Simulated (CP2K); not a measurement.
Two runs for the N K edge of pyridine. Run A: CP2K XAS_TDP, all-electron GAPW, PBEh(45%), aug-cc-pVDZ, TDA, no relativity. Run B differs in one setting.

First lines with a strength over 0.0015. A:

| atom | energy (eV) | states | strength, one atom |
| --- | --- | --- | --- |
| N4 (bonded to 2 C) | 394.78 | 1 | 0.0518 |
|  | 399.86 | 1 | 0.0018 |
|  | 401.45 | 1 | 0.0050 |
|  | 401.84 | 1 | 0.0038 |
|  | 401.93 | 1 | 0.0034 |

B:

| atom | energy (eV) | states | strength, one atom |
| --- | --- | --- | --- |
| N4 (bonded to 2 C) | 399.60 | 1 | 0.0512 |
|  | 404.67 | 1 | 0.0018 |
|  | 406.26 | 1 | 0.0050 |
|  | 406.66 | 1 | 0.0037 |
|  | 406.74 | 1 | 0.0033 |

Question: Which was it: GW2X switched on, the basis, scalar relativity switched on, the functional?

GW2X switched on. GW2X shifts an atom's lines together and keeps their spacings. Against PBEh(45%) in aug-cc-pVDZ, the leading line moves by +4.82 eV, to 399.60 eV.

Measured cost of the runs behind these results (CP2K, core-level spectrum, PBEh(45%), all-electron, C5H5N, 11 atoms, basis aug-cc-pVDZ): 2 runs, 13 to 39 s each, on 4 threads of Arm Neoverse V2, shared host.

[Hosts, paths, dates, database ids (printed as entryN), source tags and the programs' standing remarks are cut or masked in the printed files.]
